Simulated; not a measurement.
# The 1T-VSe2 monolayer between two gates, part 2 of 2

Aim: charge, voltage and capacitance of the 1T-VSe2 monolayer in a field-effect set-up.

Plane-wave DFT, PBE-D3(BJ), built-in PAW.

So far. Step 8 (Gated layer, added electrons -11×10¹³ per cm²): Against the uncharged case this takes -3.02 V.

### Step 9. Gated layer, added electrons 2×10¹³ per cm²

Input file input.yaml:

```yaml
crystal:
  lattice:
    - [3.2854127638, 0.0, 0.0]
    - [-1.6427063819, 2.8452509154, 0.0]
    - [0.0, 0.0, 36.6778718319]
  atoms:
    - { symbol: Se, position: [0.6666666667, 0.3333333333, 0.4566786229], spin: -0.03 }
    - { symbol: V, position: [0.0, 0.0, 0.5], spin: 0.41 }
    - { symbol: Se, position: [0.3333333333, 0.6666666667, 0.5433213771], spin: -0.03 }
  periodic: [true, true, false]
  symmetry: { detect: true }
magnetization:
  spin_polarized: true
total_charge: -0.018696
kpoints:
  mp_grid: { grid: [48, 48, 1] }
  band_path:
    path: [[0, 0, 0], [0.5, 0, 0], [0.33333333, 0.33333333, 0], [0, 0, 0]]
    npoints: 16
hamiltonian:
  xc: pbe
  dispersion: d3bj
scf:
  occupations: { method: fermi_dirac, width: 0.02585 }
  convergence: { dr2_threshold: 1.0e-10 }
output:
  forces: true
  eigenvalues: true
  dos: { projected: true, e_range: [-3, 3], de: 0.01 }
  write_potential: true
  write_density: true
  volumetric_format: npy
  elf: true
external_charges:
  - { charge: 0, barrier: 10, axis: 3, height: 22.428, sigma: 0.25 }
  - { charge: 0.009348, axis: 3, height: 23.928, sigma: 0.33 }
  - { charge: 0, barrier: 10, axis: 3, height: 14.25, sigma: 0.25 }
  - { charge: 0.009348, axis: 3, height: 12.75, sigma: 0.33 }
```

Run with:

```sh
> dft run input.yaml --threads 4 --pin off --max-ram 12288MiB --backend cpu --events-out ev --progress --plain --runs-dir out
```

Wall time 3 min (4 threads of Arm Neoverse V1, shared host); peak memory 2.9 GiB.

The density of states has structure finer than the step of the table below, so its rows give means over 0.1 eV, whole bins alone (the curve runs from -3 to 1.99 eV). Peaks (eV: height): total -2.38: 6.34, -2.08: 6.68, -0.32: 5.72, 0.65: 6.26, 1.00: 12.2, 1.18: 7.36, 1.57: 8.64; up -2.38: 3.94, -2.23: 3.86, -0.32: 5.11, 0.65: 5.80, 0.76: 4.27, 1.00: 9.65; down -2.34: 3.71, -2.08: 5.52, 0.22: 5.10, 1.18: 6.76, 1.39: 2.98, 1.57: 8.64.

The density of states by energy, zero at the Fermi level; means over each step; values in states/eV a cell:

| energy (eV) | total | up | down |
| --- | --- | --- | --- |
| -2.9 | 3.34 | 1.94 | 1.40 |
| -2.8 | 3.26 | 1.52 | 1.73 |
| -2.7 | 3.15 | 1.62 | 1.53 |
| -2.6 | 3.47 | 1.86 | 1.61 |
| -2.5 | 3.52 | 1.70 | 1.83 |
| -2.4 | 4.80 | 2.67 | 2.13 |
| -2.3 | 4.71 | 2.31 | 2.40 |
| -2.2 | 4.20 | 2.37 | 1.82 |
| -2.1 | 3.97 | 1.19 | 2.78 |
| -2.0 | 2.32 | 1.10 | 1.21 |
| -1.9 | 2.19 | 1.09 | 1.10 |
| -1.8 | 2.26 | 1.17 | 1.09 |
| -1.7 | 2.60 | 1.42 | 1.17 |
| -1.6 | 2.42 | 0.911 | 1.51 |
| -1.5 | 1.65 | 0.802 | 0.848 |
| -1.4 | 1.19 | 0.625 | 0.563 |
| -1.3 | 1.19 | 0.651 | 0.535 |
| -1.2 | 1.27 | 0.714 | 0.556 |
| -1.1 | 1.52 | 0.923 | 0.600 |
| -1.0 | 1.41 | 0.653 | 0.753 |
| -0.9 | 1.30 | 0.582 | 0.722 |
| -0.8 | 1.11 | 0.727 | 0.387 |
| -0.7 | 1.07 | 0.756 | 0.315 |
| -0.6 | 1.21 | 0.862 | 0.344 |
| -0.5 | 1.57 | 1.03 | 0.532 |
| -0.4 | 2.09 | 1.52 | 0.576 |
| -0.3 | 2.81 | 2.18 | 0.631 |
| -0.2 | 1.50 | 0.807 | 0.692 |
| -0.1 | 1.47 | 0.698 | 0.773 |
| 0.0 | 1.52 | 0.624 | 0.900 |
| 0.1 | 1.73 | 0.562 | 1.16 |
| 0.2 | 2.79 | 0.497 | 2.29 |
| 0.3 | 1.26 | 0.421 | 0.837 |
| 0.4 | 0.959 | 0.310 | 0.649 |
| 0.5 | 1.42 | 0.855 | 0.561 |
| 0.6 | 3.32 | 2.83 | 0.491 |
| 0.7 | 4.26 | 3.83 | 0.424 |
| 0.8 | 2.89 | 2.54 | 0.351 |
| 0.9 | 3.15 | 2.07 | 1.09 |
| 1.0 | 7.80 | 5.71 | 2.09 |
| 1.1 | 4.64 | 1.50 | 3.13 |
| 1.2 | 4.44 | 0.357 | 4.08 |
| 1.3 | 1.46 | 0 | 1.46 |
| 1.4 | 2.10 | 0 | 2.10 |
| 1.5 | 2.78 | 0 | 2.78 |
| 1.6 | 3.35 | 0 | 3.35 |
| 1.7 | 0.375 | 0.0120 | 0.363 |
| 1.8 | 0.648 | 0.648 | 0 |
| 1.9 | 0.780 | 0.780 | 0 |

Against the uncharged case this takes +0.54 V.

### Step 10. Gated layer, added electrons 6×10¹³ per cm²

Edit input.yaml of step 9 so:

```diff
@@ -13,3 +13,3 @@
   spin_polarized: true
-total_charge: -0.018696
+total_charge: -0.056086
 kpoints:
@@ -35,4 +35,4 @@
   - { charge: 0, barrier: 10, axis: 3, height: 22.428, sigma: 0.25 }
-  - { charge: 0.009348, axis: 3, height: 23.928, sigma: 0.33 }
+  - { charge: 0.028043, axis: 3, height: 23.928, sigma: 0.33 }
   - { charge: 0, barrier: 10, axis: 3, height: 14.25, sigma: 0.25 }
-  - { charge: 0.009348, axis: 3, height: 12.75, sigma: 0.33 }
+  - { charge: 0.028043, axis: 3, height: 12.75, sigma: 0.33 }
```

Elapsed: 2.9 min, on 4 threads; peak memory 2.9 GiB.

Against the uncharged case this takes +1.62 V.

### Step 11. The series together

This step: plane-wave DFT, PBE-D3(BJ), built-in PAW; charging by gates.

The potential behind each gate is read from every run and counted from the uncharged case.

Voltage on the gate against the layer's Fermi level, from the uncharged case, mean of the two gates. Table of gate voltage by added electrons:

| added electrons (10¹³ per cm²) | gate voltage (V) |
| --- | --- |
| -11.00 | -3.02 |
| -7.00 | -1.92 |
| -4.00 | -1.09 |
| -2.00 | -0.545 |
| -1.00 | -0.272 |
| 0.00 | 0 |
| 2.00 | 0.543 |
| 6.00 | 1.62 |

Charge step over voltage step between neighbouring densities. Table of total capacitance by added electrons:

| added electrons (10¹³ per cm²) | total capacitance (µF/cm²) |
| --- | --- |
| -9.00 | 5.80 |
| -5.50 | 5.83 |
| -3.00 | 5.86 |
| -1.50 | 5.87 |
| -0.50 | 5.88 |
| 1.00 | 5.90 |
| 4.00 | 5.94 |

Total moment against added electrons:

| added electrons (1e13 /cm²) | total moment (μB) |
| --- | --- |
| -11.00 | 0.565 |
| -7.00 | 0.554 |
| -4.00 | 0.544 |
| -2.00 | 0.536 |
| -1.00 | 0.533 |
| 0.00 | 0.529 |
| 2.00 | 0.522 |
| 6.00 | 0.503 |

By hand: 10¹³ electrons per cm² are 0.001 e/Å², which by Gauss's law end a field of 0.181 V/Å. At 11×10¹³ holes per cm², shared by two gates, the field towards a gate is 0.995 V/Å, which over the 4 Å from the outer atoms would drop 3.98 V; the run needs 3.02 V.

### Step 12. Varying the input

This step: plane-wave DFT, PBE-D3(BJ), built-in PAW.

A run with a changed input: it repeats the earlier run at -1 × 10¹³ added electrons per cm² with scf.convergence.dr2_threshold from 1e-10 to 1e-05 and accuracy to low.

input.yaml, the sections that differ from step 10:

```yaml
total_charge: 0.009348
scf:
  occupations: { method: fermi_dirac, width: 0.02585 }
  convergence: { dr2_threshold: 1.0e-05 }
output:
  forces: true
  eigenvalues: true
  write_potential: true
  write_density: true
  volumetric_format: npy
external_charges:
  - { charge: 0, barrier: 10, axis: 3, height: 22.428, sigma: 0.25 }
  - { charge: -0.004674, axis: 3, height: 23.928, sigma: 0.33 }
  - { charge: 0, barrier: 10, axis: 3, height: 14.25, sigma: 0.25 }
  - { charge: -0.004674, axis: 3, height: 12.75, sigma: 0.33 }
accuracy: low
# crystal, magnetization, kpoints, hamiltonian: as in step 10
```

Run time: 3.1 min. Hardware: 4 threads; peak memory 2.9 GiB; 12 min of CPU time.

| quantity | this run | earlier run | difference |
| --- | --- | --- | --- |
| total moment (μB) | 0.5330 | 0.5330 | 2.3e-5 |
| potential beyond the upper barrier and gate, less the barrier, from the Fermi level (eV) | 4.927 | 4.927 | -8.7e-5 |

Nothing in the table moves by 0.01 in its unit. The run took 10 SCF cycles against 13.

The change did no harm here.

### Step 13. Varying the input

This step: plane-wave DFT, PBE-D3(BJ), built-in PAW, but for the change named below.

An input spoilt on purpose, to show how the run answers: it repeats the earlier run at -1 × 10¹³ added electrons per cm² with magnetization from spin_polarized: true removed and crystal.atoms[0].spin to 2.0, and scf.max_iter set to 100.

input.yaml, the sections that differ from step 12:

```yaml
crystal:
  lattice:
    - [3.2854127638, 0.0, 0.0]
    - [-1.6427063819, 2.8452509154, 0.0]
    - [0.0, 0.0, 36.6778718319]
  atoms:
    - { symbol: Se, position: [0.6666666667, 0.3333333333, 0.4566786229], spin: 2.0 }
    - { symbol: V, position: [0.0, 0.0, 0.5], spin: 0.41 }
    - { symbol: Se, position: [0.3333333333, 0.6666666667, 0.5433213771], spin: -0.03 }
  periodic: [true, true, false]
  symmetry: { detect: true }
scf:
  occupations: { method: fermi_dirac, width: 0.02585 }
  convergence: { dr2_threshold: 1.0e-10 }
  max_iter: 100
# total_charge, kpoints, hamiltonian, output, external_charges: as in step 12
# magnetization: removed
# accuracy: removed
```

Elapsed: 0.02 s, on 4 threads; peak memory 0.033 GiB.

The input was rejected at the start.

The program's message: “Error: inconsistent input (magnetization.spin_polarized): false but per-atom `spin:`, `per_species`, `initial_magnetization`, `magnetic_field`, or `spin_locking` is set”

The fault put into the input: a moment without spin polarisation.

### Step 14. Summary of results

| Item | Value |
| --- | --- |
| gap with uncharged gates | none |
| gate voltage at 11×10¹³ holes per cm² | -3.02 V |
| gate voltage at 6×10¹³ electrons per cm² | +1.62 V |
| total capacitance near 9×10¹³ holes per cm² | 5.80 µF/cm² |

What this shows: Putting 11×10¹³ holes per cm² on the layer takes -3.02 V on the gates; how far the Fermi level moves against the bands is taken for single layers without spin and with an even electron count alone. Plates 4 Å apart on both sides would give 4.43 µF/cm² in vacuum; the computed total runs from 5.8 to 5.94 µF/cm². A value over that of the plates means that the screening charge has its centre outside the outer atoms; a low density of states works the other way. The moment changes from 0.56 to 0.50 μB over the range of doping. Few carriers sample few k-points, so the slopes at the lowest densities depend on the mesh and on the temperature. The gates are charged sheets behind model barriers, not atoms. The magnetic order is the one reached from the typed start; other orders were not compared. Spin-orbit coupling is left out.

[Logs are printed without paths, hosts, clocks, repeated set-up lines and the standing remarks that a program may print on its own settings, such as how far it seeks lower states.]

[Hosts, paths, dates, database ids (printed as entryN), source tags and the programs' standing remarks are cut or masked in the printed files.]

[Maps of the electrostatic potential energy from the program leave out the sawtooth potential of an applied field or a dipole correction, so their vacuum need not be flat; planar profiles and work functions include it.]

[The density of states shown here was stored with 400 of the rows of the run's finer table, so its peaks can read low, often by over a quarter, or be missed, and its means over a window can be off by a tenth or more.]
